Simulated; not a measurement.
# Calculated records

```
I(V) of Co(0001) / 4.5 Å vacuum / Co(0001)
1.0
     2.50540    0.00000    0.00000
    -1.25270    2.16974    0.00000
     0.00000    0.00000   63.48230
Co
24
Direct
  0.33333 0.66667 0.11027
  0.66667 0.33333 0.14248
  0.33333 0.66667 0.17468
  0.66667 0.33333 0.20689
  0.33333 0.66667 0.23910
  0.66667 0.33333 0.27131
  0.33333 0.66667 0.30352
  0.66667 0.33333 0.33572
  0.33333 0.66667 0.36793
  0.66667 0.33333 0.40014
  0.33333 0.66667 0.43235
  0.66667 0.33333 0.46456
  0.66667 0.33333 0.53544
  0.33333 0.66667 0.56765
  0.66667 0.33333 0.59986
  0.33333 0.66667 0.63207
  0.66667 0.33333 0.66428
  0.33333 0.66667 0.69648
  0.66667 0.33333 0.72869
  0.33333 0.66667 0.76090
  0.66667 0.33333 0.79311
  0.33333 0.66667 0.82532
  0.66667 0.33333 0.85752
  0.33333 0.66667 0.88973
# method: plane-wave DFT, PBE, PAW files, collinear spin; density and current solved under bias between two reservoirs (Landauer), atoms on ideal sites; PAW set soft_1 (and 1 further level or step)
# program: unnamed code
# settings of one run: cutoff 420 eV, 9×9×1 k-mesh, Fermi-Dirac occupations, smearing width 0.1 eV, left face Co(0001), right face Co(0001), gap 4.5 A, plane to plane, alignment antiparallel, PAW set soft 1, starting moments on Co, summing to 0 μB
# cost: 2 runs, 75 min in all on 4 threads of Arm Neoverse V1, shared host (the runs of this entry)
# notes: The run is spin-polarised, with a total moment of 0.00 μB a cell (absolute 42.69). The program’s warnings: xc potential rough in thin density. On every other k-point the current of the parallel run differs by up to 2.7 % (at 0.5 V), a sign, though no proof, that the mesh serves. One magnetic start was tried for each arrangement, and the two spins conduct in parallel without mixing.
# conductance at 0 V, parallel moments: 2.0e14 S/m²
# current density at 0.2 V, parallel moments: 3.05e13 A/m²
# current density at 0.5 V, parallel moments: 6.54e13 A/m²
# current density at 1 V, parallel moments: 1.22e14 A/m²
# voltage drop at 1 V, parallel moments: 0.934 V
# tunnel magnetoresistance (at zero bias): 40.7 %
# tunnel magnetoresistance (of the current at 0.2 V): 20.0 %
# tunnel magnetoresistance (of the current at 0.5 V): 20.2 %
# tunnel magnetoresistance (of the current at 1 V): 1.01 %
```

[Logs are printed without paths, hosts, clocks, repeated set-up lines and the standing remarks that a program may print on its own settings, such as how far it seeks lower states.]

[Hosts, paths, dates, database ids (printed as entryN), source tags and the programs' standing remarks are cut or masked in the printed files.]
